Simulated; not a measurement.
# Stack of 1T-NiS2 under Hf2CF2 MXene, shifted by two thirds of the diagonal in a perpendicular field, part 2 of 3

Aim: how the stack of 1T-NiS2 under Hf2CF2 MXene, shifted by two thirds of the diagonal screens a field along its normal, and what the field does to its bands. A positive field points along +c.

Plane-wave DFT, PBE-D3(BJ), built-in PAW (the session's first sound run).

So far. Step 2 (Relaxing the slab): The lattice constant a goes from 3.319 to 3.282 Å.

### 3. Single point, field 0, start network

A sawtooth potential applies the field, turning back in the middle of the vacuum. With the dipole correction the typed value is the field outside the slab. The induced dipole is small, so the SCF threshold is tight.

The cell differs from the one that the last finished run ended in (c 49.978 → 28.000 Å).

Contents of input.yaml:

```yaml
crystal:
  lattice:
    - [3.281642781, 0.0, 0.0]
    - [-1.6408213905, 2.8419860145, 0.0]
    - [0.0, 0.0, 27.9995919498]
  atoms:
    - { symbol: S, position: [0.6666666667, 0.3333333333, 0.3214332557] }
    - { symbol: Ni, position: [0.0, 0.0, 0.3644188139] }
    - { symbol: S, position: [0.3333333333, 0.6666666667, 0.4069907597] }
    - { symbol: F, position: [0.0, 0.0, 0.4993818249] }
    - { symbol: Hf, position: [0.3333333333, 0.6666666667, 0.5446644874] }
    - { symbol: C, position: [0.6666666667, 0.3333333333, 0.5877754239] }
    - { symbol: Hf, position: [0.0, 0.0, 0.6305347368] }
    - { symbol: F, position: [0.3333333333, 0.6666666667, 0.6785667443] }
kpoints:
  mp_grid: { grid: [18, 18, 1] }
  band_path:
    path: [[0, 0, 0], [0.5, 0, 0], [0.33333333, 0.33333333, 0], [0, 0, 0]]
    npoints: 16
hamiltonian:
  xc: pbe
  dispersion: d3bj
scf:
  occupations: { method: fermi_dirac, width: 0.05 }
  convergence: { dr2_threshold: 1.0e-10 }
efield:
  axis: 3
  dipole_correction: true
  ramp_position: 0.97
  ramp_width: 0.06
  amplitude: 0
output:
  dos: { projected: true, e_range: [-6, 5] }
  bader: true
  write_potential: true
  write_density: true
  volumetric_format: npy
  elf: true
```

The run is started by

```sh
dft run input.yaml --threads 4 --pin off --max-ram 6144MiB --backend cpu --events-out ev --progress --plain --runs-dir out
```

Numbers of over 12 decimals in the logs are rounded to 6 here.

Log:

```text
[...]
Crystal: 8 atoms, lattice volume = 261.135 Å³
Basis set: ecut = 420 eV, 5205 PW (Γ)
Bands: 60, of which v1, the nominal top of the filled ones, is band 50 counted from 1 (49 counted from 0)
Symmetry: 6 space group operations
[...]
k-points: 37 of 324 (time reversal used)
[...]
SCF iter   1: F=—  HF=-40962.097601 eV  |F-HF|=—  |Δ(HF+E_count)|=         —  Δρ=8.53e-3  dr2=3.83e-1  ethr=1.77e-3  p=0.091 e·Å  D=6.28e-2 V/Å  ΔV_dip=-1.76 eV  dr2_dipole=4.63e-2  V_vac-E_F(+/−)=3.73/5.49 eV  ⟨swp⟩=7.8  Hψ=9414  notcnv=0  defer=14
efield: sawtooth ramp at fractional position 0.9700 (set: `efield.ramp_position`, or a place that a band, a saddle search or an elastic batch's reference lends), width 0.0600; the density the first Hamiltonian is built on has a dipole p = 0.091 e·Å; the dipole correction subtracts the counter field D = 6.28e-2 V/Å, which shifts the + side's vacuum level by -1.76 eV against the − side's; the planar-averaged density in the ramp window peaks in size at 2.2e-5 e/Å³
[...]
SCF iter   2: F=—  HF=-40962.221167 eV  |F-HF|=—  |Δ(HF+E_count)|=   1.24e-1  Δρ=2.74e-2  dr2=2.40e0  ethr=3.83e-4  p=0.093 e·Å  D=6.44e-2 V/Å  ΔV_dip=-1.80 eV  dr2_dipole=2.20e-1  V_vac-E_F(+/−)=3.74/5.54 eV  ⟨swp⟩=3.1  Hψ=4018  notcnv=0  defer=82  recentre
[...]
SCF iter  13: F=-40962.074195 eV  HF=-40962.074195 eV  |F-HF|=7.28e-11  |Δ(HF+E_count)|=  3.13e-10  Δρ=1.17e-7  dr2=7.62e-11  ethr=1.00e-12  p=0.086 e·Å  D=5.96e-2 V/Å  ΔV_dip=-1.67 eV  dr2_dipole=2.05e-11  V_vac-E_F(+/−)=3.62/5.28 eV  ⟨swp⟩=14.2  Hψ=7744  notcnv=0
SCF 1 converged in 13 iterations: F = -40962.074195 eV  dr2 = 7.62e-11
[...]
NSCF: frozen V_eff on 49 k-points
efield: sawtooth ramp at fractional position 0.9700 (kept from the solve that this one continues, or follows in the run), width 0.0600; the density the first Hamiltonian is built on has a dipole p = 0.086 e·Å; the dipole correction subtracts the counter field D = 5.96e-2 V/Å, which shifts the + side's vacuum level by -1.67 eV against the − side's; the planar-averaged density in the ramp window peaks in size at 1.3e-5 e/Å³
[...]
SCF converged after 13 iterations
Free energy (F): -40962.074195 eV
[...]
Internal energy: -40962.057158 eV  (E = F + TS)
E sigma→0 (E₀):  -40962.065676 eV
Entropy (-TS):   -0.017037 eV (-2.130 meV/atom)
Fermi energy:    3.578135 eV
Dipole field:    D = 0.059604 V/Å  (p = 0.086017 e·Å, saw-weighted, corrected)
Work function:   Φ+ = 3.6156 eV   Φ− = 5.2846 eV
Levels:          The Fermi level and band energies are counted from a zero that moves with the ramp; work functions are not
[...]
--- Band table (eV; the first three rows and the last of 37) ---
  k-point 0: bands = [... 46 lower, 2.1052, 3.1984, 3.1984, 3.7858, 3.7858, 4.2498, 5.0131, 5.0657, ... 6 higher]
  k-point 1: bands = [... 46 lower, 2.1678, 3.0472, 3.1623, 3.6478, 3.8589, 4.2722, 4.8763, 5.0330, ... 6 higher]
  k-point 2: bands = [... 46 lower, 2.3220, 2.7048, 3.0478, 3.3180, 4.0732, 4.3269, 4.4362, 4.9563, ... 6 higher]
  k-point 36: bands = [... 46 lower, 0.8203, 1.6232, 1.6525, 3.8337, 3.8708, 4.0445, 4.7904, 4.8886, ... 6 higher]
--- Bader charges: 8 sites ---
  site symbol  charge [e]  shift [e]
     0      S     -0.3273     0.0005
     1     Ni      0.6573     0.0012
     2      S     -0.3790     0.0007
     3      F     -0.8086     0.0004
     4     Hf      1.9688     0.0019
     5      C     -2.2268     0.0030
     6     Hf      1.9189     0.0017
     7      F     -0.8034     0.0002
  estimated error of the sums over rays = 6.4e-4 e
```

It took 54 s on 4 threads of Intel Xeon Platinum 8259CL at 2.50GHz (Skylake/Cascade Lake), shared host; peak memory 1.1 GiB.

In the SCF lines HF is the Harris–Foulkes energy and dr2 the Hartree energy of the density residual, in eV; the loop may stop once dr2 is under the threshold and the program's other checks hold. Hψ counts applications of the Hamiltonian.

Numbers from this step:

- energy at zero smearing: -40962.0657 eV
- work function, upper face: 3.616 eV
- work function, lower face: 5.285 eV
- dipole along the normal: 0.08602 e·Å
- step between the vacuum levels: -1.669 eV

Running mean over a fixed 2.8 Å (it still follows the layers) of the planar mean; the ramp of the sawtooth is left out. Table of electron's electrostatic potential energy less the Fermi level by z:

```tsv
z (Å)	electron's electrostatic potential energy less the Fermi level (eV)
4	5.28
5	5.28
6	5.24
7	4.45
8	0.133
9	-5.48
10	-9.21
11	-7.62
12	-2.47
13	-1.15
14	-5.12
15	-9.89
16	-11.2
17	-11.0
18	-9.61
19	-4.76
20	0.540
21	3.45
22	3.61
23	3.62
24	3.62
```

The density of states has structure finer than the step of the table below, so its rows give means over 0.25 eV, whole bins alone (the curve runs from -6 to 1.99 eV). Peaks (eV: height): -4.730: 12.3, -4.540: 15.8, -4.210: 9.27, -3.790: 14.5, -2.720: 9.21, -2.530: 14.0, -1.070: 8.49.

Table of density of states by energy, zero at the Fermi level; means over each step:

```tsv
energy (eV)	density of states (states/eV a cell)
-5.75	2.66
-5.50	4.60
-5.25	3.53
-5.00	6.15
-4.75	5.57
-4.50	7.25
-4.25	7.15
-4.00	5.53
-3.75	7.54
-3.50	5.44
-3.25	3.38
-3.00	1.83
-2.75	3.84
-2.50	6.69
-2.25	4.56
-2.00	4.17
-1.75	4.07
-1.50	3.53
-1.25	3.51
-1.00	3.30
-0.75	1.98
-0.50	1.74
-0.25	0.754
0.00	1.63
0.25	5.02
0.50	3.82
0.75	5.39
1.00	4.23
1.25	2.92
1.50	1.52
1.75	1.47
```

Projected DOS per atom over height of the atomic layer and energy from the Fermi level. Layers: S Ni S F Hf C Hf F from below.

Ten even steps from '0' (0.00 states/eV) to '9' (4.71 states/eV), each cell a mean:
```
00000010
00000010
11101010
22201010
22101010
00000000
00000000
00001010
20100000
12100000
13100000
15100000
19100000
02000000
14100000
12101410
12101410
24201210
14100200
12100200
32300000
11100000
```
Columns: height of the atomic layer (Å) from 9 to 19.0 (not evenly spaced); rows upwards: energy from the Fermi level (eV) from -5.96 to 1.96.

The electronic bands at the labelled points (eV, zero at the Fermi level):

```tsv
point	band 47	band 48	band 49	band 50	band 51	band 52	band 53	band 54
Γ	-1.47	-0.38	-0.38	0.21	0.21	0.67	1.43	1.49
halfway	-1.67	-1.32	-1.19	-1.17	0.10	1.18	1.23	1.55
M	-2.61	-2.57	-2.32	-2.22	0.81	1.21	2.56	3.20
halfway	-2.65	-2.16	-1.91	-1.10	0.41	0.71	1.86	2.68
K	-2.76	-1.95	-1.93	0.26	0.29	0.47	1.21	1.31
halfway	-1.83	-1.74	-1.01	-0.52	-0.08	0.34	0.64	2.44
Γ	-1.47	-0.38	-0.38	0.21	0.21	0.67	1.43	1.49
```

Electrostatic potential energy in the ca plane at fractional y = 0.000, with atoms of Ni and F and Hf within 0.2 Å of it. With pseudopotentials it is smooth inside the atoms' cores, unlike the true potential.

Values in eV, 5 rows by 16 columns, each cell a mean:
```
  8   8   8   8   8   8   8   2 -34 -12   7   5 -25   0   2 -23
  8   8   8   8   8   8   7   2  -1   1   4   7   3  -5  -1  -3
  8   8   8   8   8   8   6  -2   3   0   2   7   2 -10  -4   2
  8   8   8   8   8   8   7   3 -10  -1   5   7   0  -3   1  -8
  8   8   8   8   8   8   8   1 -38 -16   7   3 -35   0   3 -26
```
Columns run along c (16.0 Å, from fractional 0.06 to 0.63 of the cell; values clipped at the 3rd and 97th percentile), rows up along a (3.3 Å). Atoms in or near the plane, at fractional coordinates: Ni at (0.36, 0.00), F at (0.50, 0.00).

Valence density in the ca plane at fractional y = 0.000, with atoms of Ni and F and Hf within 0.2 Å of it. It is the smooth field of the valence electrons, not physical close to the nuclei.

Values in e/Å³, 5 rows by 16 columns, each cell a mean:
```
 0  0  0  0  0 11  2  0  0  4  0  0  5 10  0  0
 0  0  0  0  0  0  0  0  0  0  0  0  1  1  0  0
 0  0  0  0  0  0  0  0  0  0  1  1  0  0  0  0
 0  0  0  0  0  1  0  0  0  1  0  0  1  2  0  0
 0  0  0  0  0 20  3  0  0  7  1  0  7 15  0  0
```
Columns run along c (16.0 Å, from fractional 0.17 to 0.74 of the cell), rows up along a (3.3 Å). Atoms in or near the plane, at fractional coordinates: Ni at (0.36, 0.00), F at (0.50, 0.00), Hf at (0.63, 0.00).

ELF in the ca plane at fractional y = 0.000, with atoms of Ni and F and Hf within 0.2 Å of it. It is the smooth field of the valence electrons, not physical close to the nuclei.

Values, 5 rows by 16 columns, each cell a mean:
```
0.01 0.07 0.21 0.35 0.24 0.12 0.34 0.75 0.29 0.28 0.49 0.71 0.10 0.01 0.00 0.00
0.07 0.42 0.61 0.25 0.50 0.52 0.10 0.29 0.14 0.35 0.35 0.20 0.25 0.11 0.00 0.00
0.13 0.61 0.73 0.32 0.62 0.70 0.11 0.05 0.22 0.37 0.55 0.14 0.44 0.19 0.01 0.00
0.04 0.29 0.49 0.23 0.39 0.39 0.14 0.49 0.14 0.33 0.32 0.34 0.15 0.07 0.00 0.00
0.00 0.04 0.17 0.45 0.25 0.08 0.40 0.71 0.34 0.26 0.57 0.77 0.12 0.01 0.00 0.00
```
Columns run along c (16.0 Å, from fractional 0.24 to 0.81 of the cell), rows up along a (3.3 Å). Atoms in or near the plane, at fractional coordinates: Ni at (0.36, 0.00), F at (0.50, 0.00), Hf at (0.63, 0.00).

The work function of the upper face is 3.62 eV.

### 4. Single point, field 0.1 V/Å

input.yaml: that of step 3 with these lines changed.

```diff
@@ -28,8 +28,6 @@
   dipole_correction: true
-  ramp_position: 0.97
-  ramp_width: 0.06
-  amplitude: 0
+  ramp_position: 0.9382
+  ramp_width: 0.1064
+  amplitude: 0.1
 output:
-  dos: { projected: true, e_range: [-6, 5] }
-  bader: true
   write_potential: true
@@ -37,2 +35 @@
   volumetric_format: npy
-  elf: true
```

Log:

```text
[...]
Crystal: 8 atoms, lattice volume = 261.135 Å³
Basis set: ecut = 420 eV, 5205 PW (Γ)
Bands: 60, of which v1, the nominal top of the filled ones, is band 50 counted from 1 (49 counted from 0)
Symmetry: 6 space group operations
[...]
k-points: 37 of 324 (time reversal used)
[...]
k-point 0: bands = [... 46 lower, 2.0638, 3.1645, 3.1645, 3.7597, 3.7597, 4.2265, 5.0321, 5.0321, ... 6 higher]
  k-point 1: bands = [... 46 lower, 2.1266, 3.0132, 3.1284, 3.6225, 3.8329, 4.2482, 4.8429, 4.9995, ... 6 higher]
  k-point 2: bands = [... 46 lower, 2.2814, 2.6704, 3.0141, 3.2931, 4.0472, 4.3016, 4.4036, 4.9227, ... 6 higher]
  k-point 36: bands = [... 46 lower, 0.7883, 1.5911, 1.6183, 3.7982, 3.8358, 4.0216, 4.7657, 4.8636, ... 6 higher]
[key lines of the parts left out:]
SCF converged after 15 iterations
Free energy (F): -40962.085670 eV
Fermi energy:    3.547018 eV
Dipole field:    D = 0.099424 V/Å  (p = 0.143481 e·Å, saw-weighted, corrected)
```

Elapsed: 33 s, on 4 threads; peak memory 1.1 GiB.

The dipole is 0.143 e·Å, 0.0575 e·Å from its value without field.

### 5. Single point, field -0.1 V/Å

input.yaml: that of step 4 with these lines changed.

```diff
@@ -30,3 +30,3 @@
   ramp_width: 0.1064
-  amplitude: 0.1
+  amplitude: -0.1
 output:
```

Log:

```text
[...]
Crystal: 8 atoms, lattice volume = 261.135 Å³
Basis set: ecut = 420 eV, 5205 PW (Γ)
Bands: 60, of which v1, the nominal top of the filled ones, is band 50 counted from 1 (49 counted from 0)
Symmetry: 6 space group operations
[...]
k-points: 37 of 324 (time reversal used)
[...]
k-point 0: bands = [... 46 lower, 2.1175, 3.2030, 3.2030, 3.7826, 3.7826, 4.2436, 4.9510, 5.0699, ... 6 higher]
  k-point 1: bands = [... 46 lower, 2.1798, 3.0519, 3.1668, 3.6438, 3.8557, 4.2670, 4.8801, 5.0362, ... 6 higher]
  k-point 2: bands = [... 46 lower, 2.3333, 2.7099, 3.0523, 3.3136, 4.0699, 4.3228, 4.4397, 4.9607, ... 6 higher]
  k-point 36: bands = [... 46 lower, 0.8230, 1.6261, 1.6574, 3.8398, 3.8766, 4.0382, 4.7857, 4.8843, ... 6 higher]
[key lines of the parts left out:]
SCF converged after 16 iterations
Free energy (F): -40962.068465 eV
Fermi energy:    3.579781 eV
Dipole field:    D = 0.019814 V/Å  (p = 0.028594 e·Å, saw-weighted, corrected)
```

Wall time 35 s (4 threads); peak memory 1.1 GiB.

The dipole is 0.0286 e·Å, -0.0574 e·Å from its value without field.

### 6. Atoms held, field 0.5 V/Å

input.yaml: that of step 5 with these lines changed.

```diff
@@ -28,5 +28,5 @@
   dipole_correction: true
-  ramp_position: 0.9382
-  ramp_width: 0.1064
-  amplitude: -0.1
+  ramp_position: 0.8799
+  ramp_width: 0.2231
+  amplitude: 0.5
 output:
```

Log:

```text
[...]
Crystal: 8 atoms, lattice volume = 261.135 Å³
Basis set: ecut = 420 eV, 5205 PW (Γ)
Bands: 60, of which v1, the nominal top of the filled ones, is band 50 counted from 1 (49 counted from 0)
Symmetry: 6 space group operations
[...]
k-points: 37 of 324 (time reversal used)
[...]
k-point 0: bands = [... 46 lower, 1.9492, 3.0802, 3.0802, 3.7064, 3.7064, 4.1831, 4.9493, 4.9493, ... 6 higher]
  k-point 1: bands = [... 46 lower, 2.0127, 2.9282, 3.0442, 3.5717, 3.7796, 4.2025, 4.7602, 4.9165, ... 6 higher]
  k-point 2: bands = [... 46 lower, 2.1695, 2.5843, 2.9304, 3.2441, 3.9942, 4.2482, 4.3272, 4.8394, ... 6 higher]
  k-point 36: bands = [... 46 lower, 0.7116, 1.5136, 1.5329, 3.7077, 3.7469, 3.9806, 4.7180, 4.8141, ... 6 higher]
[key lines of the parts left out:]
SCF converged after 16 iterations
Free energy (F): -40962.189088 eV
Fermi energy:    3.472275 eV
Dipole field:    D = 0.258993 V/Å  (p = 0.373758 e·Å, saw-weighted, corrected)
```

Run time: 34 s. Hardware: 4 threads; peak memory 1.1 GiB.

The dipole is 0.374 e·Å, 0.288 e·Å from its value without field.

### 7. Atoms held, field -0.3 V/Å

input.yaml: that of step 6 with these lines changed.

```diff
@@ -28,6 +28,8 @@
   dipole_correction: true
-  ramp_position: 0.8799
-  ramp_width: 0.2231
-  amplitude: 0.5
+  ramp_position: 0.9356
+  ramp_width: 0.1116
+  amplitude: -0.3
 output:
+  dos: { projected: true, e_range: [-6, 5] }
+  bader: true
   write_potential: true
@@ -35 +37,2 @@
   volumetric_format: npy
+  elf: true
```

Log:

```text
[...]
Crystal: 8 atoms, lattice volume = 261.135 Å³
Basis set: ecut = 420 eV, 5205 PW (Γ)
Bands: 60, of which v1, the nominal top of the filled ones, is band 50 counted from 1 (49 counted from 0)
Symmetry: 6 space group operations
[...]
k-points: 37 of 324 (time reversal used)
[...]
--- Bader charges: 8 sites ---
  site symbol  charge [e]  shift [e]
     0      S     -0.3111     0.0005
     1     Ni      0.6569     0.0012
     2      S     -0.3795     0.0007
     3      F     -0.8086     0.0004
     4     Hf      1.9691     0.0019
     5      C     -2.2262     0.0030
     6     Hf      1.9087     0.0017
     7      F     -0.8093     0.0002
  estimated error of the sums over rays = 6.2e-4 e
[key lines of the parts left out:]
SCF converged after 15 iterations
Free energy (F): -40962.074228 eV
Fermi energy:    3.609387 eV
Dipole field:    D = -0.059741 V/Å  (p = -0.086214 e·Å, saw-weighted, corrected)
```

Elapsed: 59 s, on 4 threads; peak memory 1.1 GiB.

The dipole is -0.0862 e·Å, -0.172 e·Å from its value without field.

### 8. Response, atoms held

This step: plane-wave DFT, PBE-D3(BJ), built-in PAW; response to a field along the normal, atoms held.

The dipoles give the slope, and the difference of two potentials shows where the field is screened.

This step gave:

| Quantity | Value |
| --- | --- |
| equivalent conductor thickness p/(ε₀AE) | 11.15 Å |
| distance between the outer atoms | 10.000 Å |

The dipole of the cell by applied field:

```tsv
applied field (V/Å)	dipole of the cell (e·Å)
-0.300	-0.0862
-0.100	0.0286
0.000	0.0860
0.100	0.143
0.500	0.374
```

Local field over the applied field, running mean. From the potentials at -0.1 and 0.1 V/Å; running mean over 2.5 Å. Table of local field over applied field by z:

```tsv
z (Å)	local field over applied field
4.5	0.999
5.0	0.996
5.5	0.988
6.0	0.968
6.5	0.917
7.0	0.813
7.5	0.655
8.0	0.477
8.5	0.298
9.0	0.149
9.5	0.0544
10.0	0.0156
10.5	0.00460
11.0	0.00655
11.5	0.00892
12.0	0.0102
12.5	0.0112
13.0	0.00973
13.5	0.00809
14.0	0.00864
14.5	0.00798
15.0	0.00448
15.5	0.00163
16.0	0.00375
16.5	0.0136
17.0	0.0476
17.5	0.105
18.0	0.190
18.5	0.307
19.0	0.460
19.5	0.614
20.0	0.755
20.5	0.872
21.0	0.951
21.5	0.985
22.0	0.996
22.5	0.999
23.0	1.000
23.5	1.000
```

Electrons, planar mean, per unit field. The induced electron density by z:

```tsv
z (Å)	induced electron density (e/Å³ per V/Å)
5	1.8e-5
6	1.5e-4
7	0.00104
8	0.00362
9	9.0e-4
10	-9.7e-5
11	-5.8e-5
12	5.3e-5
13	4.2e-6
14	-7.9e-6
15	-9.2e-5
16	2.0e-4
17	-3.2e-4
18	-0.00140
19	-0.00177
20	-0.00195
21	-2.0e-4
22	-1.4e-5
23	-9.9e-7
```

By hand: between -0.1 and 0.1 V/Å the dipole changes by 0.1149 e·Å, a slope of 0.5744 e·Å²/V. A perfect conductor of thickness t has p = ε₀AEt, so t = 180.95 × 0.5744 / 9.326 = 11.15 Å (e/ε₀ = 180.95 V·Å, A in Å²).

The induced dipole is that of a conductor 11.15 Å thick.

[end of part 2 of 3]

[Logs are printed without paths, hosts, clocks, repeated set-up lines and the standing remarks that a program may print on its own settings, such as how far it seeks lower states.]

[Hosts, paths, dates, database ids (printed as entryN), source tags and the programs' standing remarks are cut or masked in the printed files.]

[Maps of the electrostatic potential energy from the program leave out the sawtooth potential of an applied field or a dipole correction, so their vacuum need not be flat; planar profiles and work functions include it.]

[The density of states shown here was stored with 400 of the rows of the run's finer table, so its peaks can read low, often by over a quarter, or be missed, and its means over a window can be off by a tenth or more.]
